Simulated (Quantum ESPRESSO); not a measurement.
# MgS (F-43m): zone-centre phonons, part 3 of 4

Which modes does MgS (F-43m) have at the zone centre?

Quantum ESPRESSO 7.5; DFT LDA, scalar-relativistic, plane waves, JTH PAW pseudopotentials.

So far. Step 6 (Modes with the sum rule): The rule moves no optical mode by more than 0.1 cm⁻¹. Step 7 (The LO-TO splitting (1 0 0)): The field moves one mode, from 344 to 431 cm⁻¹; the others stay.

**9. Zone-centre response, volume × 0.94**

It starts from a fresh copy of the ground state of step 8.

ph.in

```
phonons
 &inputph
    prefix='x',
    outdir='./tmp',
    fildyn='s.dyn',
    tr2_ph=1.0d-18,
    epsil=.true.,
 /
0.000000000000 0.000000000000 0.000000000000
```

On the command line:

```sh
OMP_NUM_THREADS=1 mpirun -n 4 ph.x -nk 4 -in ph.in > ph.out
```

The log of the run:

```text
[banners, grids, parts of the stress and lines that vanish by symmetry left out]
[banner, memory and clock lines left out]
Program PHONON v.7.5

     ./tmp/x.save/

     file Mg.upf: wavefunction(s)  3P renormalized
     file S.upf: wavefunction(s)  3S 0S 3P 0P renormalized

     IMPORTANT: XC functional enforced from input :
     Exchange-correlation= PW
                           (   1   4   0   0   0   0   0)
     Any further DFT definition will be discarded
     Please, verify this is what you really want

     G-vector sticks info

     Check: negative core charge=   -0.000003

     negative rho (up, down):  5.451E-02 0.000E+00
     Reading collected, re-writing distributed wavefunctions in ./tmp/

     Number and degeneracy of irreps per q-point
       N         xq(1)         xq(2)         xq(3)   N irreps
       1   0.000000000   0.000000000   0.000000000       2
        3   3

     Calculation of q =    0.0000000   0.0000000   0.0000000

     phonons

     bravais-lattice index     =            2
     lattice parameter (alat)  =      10.3636  a.u.
     unit-cell volume          =     278.2732 (a.u.)^3
     number of atoms/cell      =            2
     number of atomic types    =            2
     kinetic-energy cut-off    =      60.0000  Ry
     charge density cut-off    =     480.0000  Ry
     convergence threshold     =      1.0E-18
     beta                      =       0.7000
     number of iterations used =            4
     Exchange-correlation= PW
                           (   1   4   0   0   0   0   0)

     celldm(1)=   10.36360  celldm(2)=    0.00000  celldm(3)=    0.00000
     celldm(4)=    0.00000  celldm(5)=    0.00000  celldm(6)=    0.00000

     crystal axes: (cart. coord. in units of alat)
               a(1) = ( -0.5000  0.0000  0.5000 )
               a(2) = (  0.0000  0.5000  0.5000 )
               a(3) = ( -0.5000  0.5000  0.0000 )

     reciprocal axes: (cart. coord. in units 2 pi/alat)
               b(1) = ( -1.0000 -1.0000  1.0000 )
               b(2) = (  1.0000  1.0000  1.0000 )
               b(3) = ( -1.0000  1.0000 -1.0000 )

     Atoms inside the unit cell:

     Cartesian axes

     site n.  atom      mass           positions (alat units)
        1  Mg     24.3050   tau(    1) = (    0.00000    0.00000    0.00000  )
        2  S      32.0600   tau(    2) = (   -0.75000    0.75000    0.75000  )

     Computing dynamical matrix for
                    q = (   0.0000000   0.0000000   0.0000000 )

     25 Sym.Ops. (with q -> -q+G )

     G cutoff = 1305.8774  (  49493 G-vectors)     FFT grid: ( 54, 54, 54)
     G cutoff =  652.9387  (  17477 G-vectors)  smooth grid: ( 40, 40, 40)
     number of k points=    29
                       cart. coord. in units 2pi/alat
        k(    1) = (   0.0000000   0.0000000   0.0000000), wk =   0.0039062
        k(    2) = (  -0.1250000   0.1250000  -0.1250000), wk =   0.0312500
        k(    3) = (  -0.2500000   0.2500000  -0.2500000), wk =   0.0312500
        [... further k-points left out ...]

     PseudoPot. # 1 for Mg read from file:
     ./pseudo/Mg.upf
     Pseudo is Projector augmented-wave + core cor, Zval = 10.0
     Shape of augmentation charge: SINC**2
     Using radial grid of  976 points,  4 beta functions with:
                l(1) =   0
                l(2) =   0
                l(3) =   1
                l(4) =   1
     Q(r) pseudized with 0 coefficients

     PseudoPot. # 2 for S  read from file:
     ./pseudo/S.upf
     Pseudo is Projector augmented-wave + core cor, Zval =  6.0
     Shape of augmentation charge: SINC**2
     Using radial grid of  999 points,  4 beta functions with:
                l(1) =   0
                l(2) =   0
                l(3) =   1
                l(4) =   1
     Q(r) pseudized with 0 coefficients

     Mode symmetry, T_d (-43m)  point group:

     Electric field:
     Dielectric constant
     Born effective charges as d Force / d E

     Atomic displacements:
     There are    2 irreducible representations

     Representation     1      3 modes -  To be done

     Representation     2      3 modes -  To be done

     Alpha used in Ewald sum =   2.8000

     negative rho (up, down):  5.451E-02 0.000E+00

     Electric Fields Calculation

      iter #   1   av.it.:   7.7
      thresh= 1.000E-02 alpha_mix =  0.700 |ddv_scf|^2 =  5.344E-08

      iter #   2   av.it.:  15.4
      thresh= 2.312E-05 alpha_mix =  0.700 |ddv_scf|^2 =  7.961E-09

      iter #   3   av.it.:  15.2
      thresh= 8.922E-06 alpha_mix =  0.700 |ddv_scf|^2 =  3.493E-11

      iter #   4   av.it.:  15.9
      thresh= 5.910E-07 alpha_mix =  0.700 |ddv_scf|^2 =  2.802E-13

      iter #   5   av.it.:  15.4
      thresh= 5.294E-08 alpha_mix =  0.700 |ddv_scf|^2 =  8.303E-16

      iter #   6   av.it.:  15.5
      thresh= 2.881E-09 alpha_mix =  0.700 |ddv_scf|^2 =  6.889E-18

      iter #   7   av.it.:  16.4
      thresh= 2.625E-10 alpha_mix =  0.700 |ddv_scf|^2 =  4.530E-20

     End of electric fields calculation

          Dielectric constant in cartesian axis

          (       4.219417360      -0.000000000       0.000000000 )
          (      -0.000000000       4.219417360      -0.000000000 )
          (       0.000000000       0.000000000       4.219417360 )

          Effective charges (d Force / dE) in cartesian axis without acoustic sum rule applied (asr)

           atom    1  Mg    Mean Z*:        1.83168
      Ex  (        1.83168        0.00000        0.00000 )
      Ey  (       -0.00000        1.83168        0.00000 )
      Ez  (        0.00000        0.00000        1.83168 )
           atom    2  S     Mean Z*:       -1.83869
      Ex  (       -1.83869       -0.00000       -0.00000 )
      Ey  (        0.00000       -1.83869        0.00000 )
      Ez  (       -0.00000        0.00000       -1.83869 )

          Effective charges Sum: Mean:       -0.00702
             -0.00702       -0.00000       -0.00000
             -0.00000       -0.00702        0.00000
              0.00000        0.00000       -0.00702

          Effective charges (d Force / dE) in cartesian axis with asr applied:
           atom    1  Mg    Mean Z*:        1.83518
      E*x (        1.83518        0.00000        0.00000 )
      E*y (       -0.00000        1.83518        0.00000 )
      E*z (        0.00000        0.00000        1.83518 )
           atom    2  S     Mean Z*:       -1.83518
      E*x (       -1.83518       -0.00000       -0.00000 )
      E*y (        0.00000       -1.83518        0.00000 )
      E*z (       -0.00000        0.00000       -1.83518 )

     Representation #   1 modes #   1   2   3

     Self-consistent Calculation

      iter #   1   av.it.:   7.3
      thresh= 1.000E-02 alpha_mix =  0.700 |ddv_scf|^2 =  6.924E-08

      iter #   2   av.it.:  15.4
      thresh= 2.631E-05 alpha_mix =  0.700 |ddv_scf|^2 =  8.658E-09

      iter #   3   av.it.:  15.5
      thresh= 9.305E-06 alpha_mix =  0.700 |ddv_scf|^2 =  1.020E-10

      iter #   4   av.it.:  15.5
      thresh= 1.010E-06 alpha_mix =  0.700 |ddv_scf|^2 =  2.175E-13

      iter #   5   av.it.:  16.3
      thresh= 4.663E-08 alpha_mix =  0.700 |ddv_scf|^2 =  2.116E-15

      iter #   6   av.it.:  16.1
      thresh= 4.600E-09 alpha_mix =  0.700 |ddv_scf|^2 =  1.628E-17

      iter #   7   av.it.:  16.0
      thresh= 4.034E-10 alpha_mix =  0.700 |ddv_scf|^2 =  2.188E-19

     End of self-consistent calculation

     Convergence has been achieved

     Representation #   2 modes #   4   5   6

     Self-consistent Calculation

      iter #   1   av.it.:  10.3
      thresh= 1.000E-02 alpha_mix =  0.700 |ddv_scf|^2 =  4.504E-07

      iter #   2   av.it.:  16.0
      thresh= 6.711E-05 alpha_mix =  0.700 |ddv_scf|^2 =  1.139E-08

      iter #   3   av.it.:  16.4
      thresh= 1.067E-05 alpha_mix =  0.700 |ddv_scf|^2 =  1.281E-09

      iter #   4   av.it.:  15.8
      thresh= 3.579E-06 alpha_mix =  0.700 |ddv_scf|^2 =  2.167E-11

      iter #   5   av.it.:  16.3
      thresh= 4.655E-07 alpha_mix =  0.700 |ddv_scf|^2 =  1.928E-13

      iter #   6   av.it.:  15.8
      thresh= 4.391E-08 alpha_mix =  0.700 |ddv_scf|^2 =  8.561E-16

      iter #   7   av.it.:  15.7
      thresh= 2.926E-09 alpha_mix =  0.700 |ddv_scf|^2 =  3.827E-17

      iter #   8   av.it.:  16.5
      thresh= 6.186E-10 alpha_mix =  0.700 |ddv_scf|^2 =  2.233E-19

     End of self-consistent calculation

     Convergence has been achieved

     Number of q in the star =    1
     List of q in the star:
          1   0.000000000   0.000000000   0.000000000

          Dielectric constant in cartesian axis

          (       4.219417360      -0.000000000       0.000000000 )
          (      -0.000000000       4.219417360      -0.000000000 )
          (       0.000000000       0.000000000       4.219417360 )

          Effective charges (d Force / dE) in cartesian axis without acoustic sum rule applied (asr)

           atom    1  Mg    Mean Z*:        1.83168
      Ex  (        1.83168        0.00000        0.00000 )
      Ey  (       -0.00000        1.83168        0.00000 )
      Ez  (        0.00000        0.00000        1.83168 )
           atom    2  S     Mean Z*:       -1.83869
      Ex  (       -1.83869       -0.00000       -0.00000 )
      Ey  (        0.00000       -1.83869        0.00000 )
      Ez  (       -0.00000        0.00000       -1.83869 )

          Effective charges Sum: Mean:       -0.00702
             -0.00702       -0.00000       -0.00000
             -0.00000       -0.00702        0.00000
              0.00000        0.00000       -0.00702

          Effective charges (d Force / dE) in cartesian axis with asr applied:
           atom    1  Mg    Mean Z*:        1.83518
      E*x (        1.83518        0.00000        0.00000 )
      E*y (       -0.00000        1.83518        0.00000 )
      E*z (        0.00000        0.00000        1.83518 )
           atom    2  S     Mean Z*:       -1.83518
      E*x (       -1.83518       -0.00000       -0.00000 )
      E*y (        0.00000       -1.83518        0.00000 )
      E*z (       -0.00000        0.00000       -1.83518 )

     Diagonalizing the dynamical matrix

     q = (    0.000000000   0.000000000   0.000000000 )

 **************************************************************************
     freq (    1) =       0.078353 [THz] =       2.613560 [cm-1]
     freq (    2) =       0.078353 [THz] =       2.613560 [cm-1]
     freq (    3) =       0.078353 [THz] =       2.613560 [cm-1]
     freq (    4) =      11.317660 [THz] =     377.516507 [cm-1]
     freq (    5) =      11.317660 [THz] =     377.516507 [cm-1]
     freq (    6) =      11.317660 [THz] =     377.516507 [cm-1]
 **************************************************************************

     Mode symmetry, T_d (-43m)  point group:

     freq (   1-   3) =          2.6  [cm-1]   --> T_2  G_15 P_4   I+R
     freq (   4-   6) =        377.5  [cm-1]   --> T_2  G_15 P_4   I+R
```

It took 93 s on 4 MPI ranks of Intel Xeon Platinum 8488C (Sapphire Rapids), shared host.

This step gave:

| Item | Value |
| --- | --- |
| miss of the charge sum rule | 0.007010 e |
| largest acoustic frequency at the zone centre before the sum rule | 2.61 cm⁻¹ |
| highest optical zone-centre mode (no LO-TO term) | 377.5 cm⁻¹ |
| lowest optical zone-centre mode | 377.5 cm⁻¹ |
| mean high-frequency dielectric constant | 4.219 |
| largest Born charge in size (third of the trace) | 1.839 e |

Born charge (rows field, columns displacement), before the sum rule (e), principal values of the symmetric part by kind of site:

| atom | atoms with these values | low | middle | high | mean |
| --- | --- | --- | --- | --- | --- |
| Mg1 | 1 | 1.83 | 1.83 | 1.83 | 1.83 |
| S2 | 1 | -1.84 | -1.84 | -1.84 | -1.84 |

In full for S2:

```
-1.84  0.00  0.00
 0.00 -1.84  0.00
 0.00  0.00 -1.84
```

High-frequency dielectric tensor:

```
4.22 0.00 0.00
0.00 4.22 0.00
0.00 0.00 4.22
```

The highest optical mode without the LO-TO term lies at 377.5 cm⁻¹.

**10. Self-consistent run for the response, volume × 0.97**

scf.in

```
 &control
    calculation='scf',
    prefix='x',
    outdir='./tmp',
    pseudo_dir='./pseudo',
    tprnfor=.true.,
    tstress=.true.,
 /
 &system
    ibrav=2,
    celldm(1)=10.47269399,
    nat=2,
    ntyp=2,
    ecutwfc=60.0,
    ecutrho=480.0,
    occupations='fixed',
    nbnd=10,
 /
 &electrons
    conv_thr=1.0d-12,
    mixing_beta=0.7,
    electron_maxstep=100,
 /
ATOMIC_SPECIES
 Mg     24.3050  Mg.upf
 S      32.0600  S.upf
ATOMIC_POSITIONS crystal
 Mg     0.000000000   0.000000000   0.000000000
 S      0.750000000   0.750000000   0.750000000
K_POINTS automatic
 8 8 8 0 0 0
```

On the command line:

```sh
OMP_NUM_THREADS=1 mpirun -n 4 pw.x -nk 4 -in scf.in > scf.out
```

The log of the run:

```text
[banners, grids, parts of the stress and lines that vanish by symmetry left out]
[banner, memory and clock lines left out]
Program PWSCF v.7.5

[...]
kinetic-energy cutoff     =      60.0000  Ry
     charge density cutoff     =     480.0000  Ry
     scf convergence threshold =      1.0E-12
[...]
Exchange-correlation= SLA PW NOGX NOGC
                           (   1   4   0   0   0   0   0)
[...]
24 Sym. Ops. (no inversion) found
[...]
number of k points=    29
[...]
End of self-consistent calculation
[...]
highest occupied, lowest unoccupied level (ev):     3.9025    7.4050
!    total energy              =    -203.76316571 Ry
[...]
convergence has been achieved in  10 iterations
[...]
atom    1 type  1   force =     0.00000000    0.00000000   -0.00000000
     atom    2 type  2   force =     0.00000000   -0.00000000    0.00000000
     Total force =     0.000000     Total SCF correction =     0.000000
[...]
total   stress  (Ry/bohr**3)                   (kbar)     P=       19.57
[...]
XML data file, charge density, pseudopotentials, collected wavefunctions
```

Elapsed: 5.1 s, on 4 MPI ranks.

Numbers from this step:

- volume per atom: 21.28 Å³
- pressure: 1.957 GPa
- gap on the k-mesh: 3.503 eV

**11. Zone-centre response, volume × 0.97**

It starts from a fresh copy of the ground state of step 10.

ph.in is that of step 9.

On the command line:

```sh
OMP_NUM_THREADS=1 mpirun -n 4 ph.x -nk 4 -in ph.in > ph.out
```

The log of the run:

```text
[banners, grids, parts of the stress and lines that vanish by symmetry left out]
[banner, memory and clock lines left out]
Program PHONON v.7.5

[...]
Exchange-correlation= PW
                           (   1   4   0   0   0   0   0)
[...]
kinetic-energy cut-off    =      60.0000  Ry
     charge density cut-off    =     480.0000  Ry
     convergence threshold     =      1.0E-18
[...]
Exchange-correlation= PW
                           (   1   4   0   0   0   0   0)
[...]
q = (   0.0000000   0.0000000   0.0000000 )
     25 Sym.Ops. (with q -> -q+G )
     G cutoff = 1333.5163  (  51109 G-vectors)     FFT grid: ( 54, 54, 54)
     G cutoff =  666.7581  (  18053 G-vectors)  smooth grid: ( 40, 40, 40)
     number of k points=    29
[...]
Mode symmetry, T_d (-43m)  point group:
[...]
Dielectric constant
[...]
End of electric fields calculation
          Dielectric constant in cartesian axis
[...]
Ey  (        0.00000        1.84898       -0.00000 )
      Ez  (        0.00000        0.00000        1.84898 )
           atom    2  S     Mean Z*:       -1.85593
      Ex  (       -1.85593        0.00000        0.00000 )
      Ey  (        0.00000       -1.85593        0.00000 )
      Ez  (        0.00000        0.00000       -1.85593 )
          Effective charges Sum: Mean:       -0.00696
[...]
Effective charges (d Force / dE) in cartesian axis with asr applied:
           atom    1  Mg    Mean Z*:        1.85245
[...]
atom    2  S     Mean Z*:       -1.85245
[...]
q = (    0.000000000   0.000000000   0.000000000 )
[...]
freq (    1) =       0.040892 [THz] =       1.364021 [cm-1]
     freq (    2) =       0.040892 [THz] =       1.364021 [cm-1]
     freq (    3) =       0.040892 [THz] =       1.364021 [cm-1]
     freq (    4) =      10.796706 [THz] =     360.139354 [cm-1]
     freq (    5) =      10.796706 [THz] =     360.139354 [cm-1]
     freq (    6) =      10.796706 [THz] =     360.139354 [cm-1]
[...]
Mode symmetry, T_d (-43m)  point group:
     freq (   1-   3) =          1.4  [cm-1]   --> T_2  G_15 P_4   I+R
     freq (   4-   6) =        360.1  [cm-1]   --> T_2  G_15 P_4   I+R
```

Elapsed: 80 s, on 4 MPI ranks; 5.3 min of CPU time.

This step gave:

```
miss of the charge sum rule                                       : 0.006950 e
largest acoustic frequency at the zone centre before the sum rule : 1.36 cm⁻¹
highest optical zone-centre mode (no LO-TO term)                  : 360.1 cm⁻¹
lowest optical zone-centre mode                                   : 360.1 cm⁻¹
mean high-frequency dielectric constant                           : 4.206
largest Born charge in size (third of the trace)                  : 1.856 e
```

Born charge (rows field, columns displacement), before the sum rule (e), principal values of the symmetric part by kind of site:

| atom | atoms with these values | low | middle | high | mean |
| --- | --- | --- | --- | --- | --- |
| Mg1 | 1 | 1.85 | 1.85 | 1.85 | 1.85 |
| S2 | 1 | -1.86 | -1.86 | -1.86 | -1.86 |

In full for S2:

```
-1.86  0.00  0.00
 0.00 -1.86  0.00
 0.00  0.00 -1.86
```

The highest optical mode without the LO-TO term lies at 360.1 cm⁻¹, -17.4 from the run before.

**12. Ground state, volume × 1.03**

scf.in: that of step 10 with these lines changed.

```diff
@@ -10,3 +10,3 @@
     ibrav=2,
-    celldm(1)=10.47269399,
+    celldm(1)=10.68432058,
     nat=2,
```

On the command line:

```sh
OMP_NUM_THREADS=1 mpirun -n 4 pw.x -nk 4 -in scf.in > scf.out
```

The log of the run:

```text
[banners, grids, parts of the stress and lines that vanish by symmetry left out]
[banner, memory and clock lines left out]
Program PWSCF v.7.5

[...]
kinetic-energy cutoff     =      60.0000  Ry
     charge density cutoff     =     480.0000  Ry
     scf convergence threshold =      1.0E-12
[...]
Exchange-correlation= SLA PW NOGX NOGC
                           (   1   4   0   0   0   0   0)
[...]
24 Sym. Ops. (no inversion) found
[...]
number of k points=    29
[...]
End of self-consistent calculation
[...]
highest occupied, lowest unoccupied level (ev):     3.3598    6.5594
!    total energy              =    -203.76322457 Ry
[...]
convergence has been achieved in  10 iterations
[...]
atom    1 type  1   force =    -0.00000000    0.00000000   -0.00000000
     atom    2 type  2   force =    -0.00000000    0.00000000    0.00000000
     Total force =     0.000000     Total SCF correction =     0.000000
[...]
total   stress  (Ry/bohr**3)                   (kbar)     P=      -17.46
[...]
XML data file, charge density, pseudopotentials, collected wavefunctions
```

Elapsed: 5.5 s, on 4 MPI ranks; 21 s of CPU time.

This step gave:

| Item | Value |
| --- | --- |
| volume per atom | 22.59 Å³ |
| pressure | -1.746 GPa |
| gap on the k-mesh | 3.200 eV |

(Part 3 of 4 ends here.)

[Host names and launcher messages were left out of these logs when they were recorded.]

[Logs are printed without paths, hosts, clocks, repeated set-up lines and the standing remarks that a program may print on its own settings, such as how far it seeks lower states.]

[Hosts, paths, dates, database ids (printed as entryN), source tags and the programs' standing remarks are cut or masked in the printed files.]
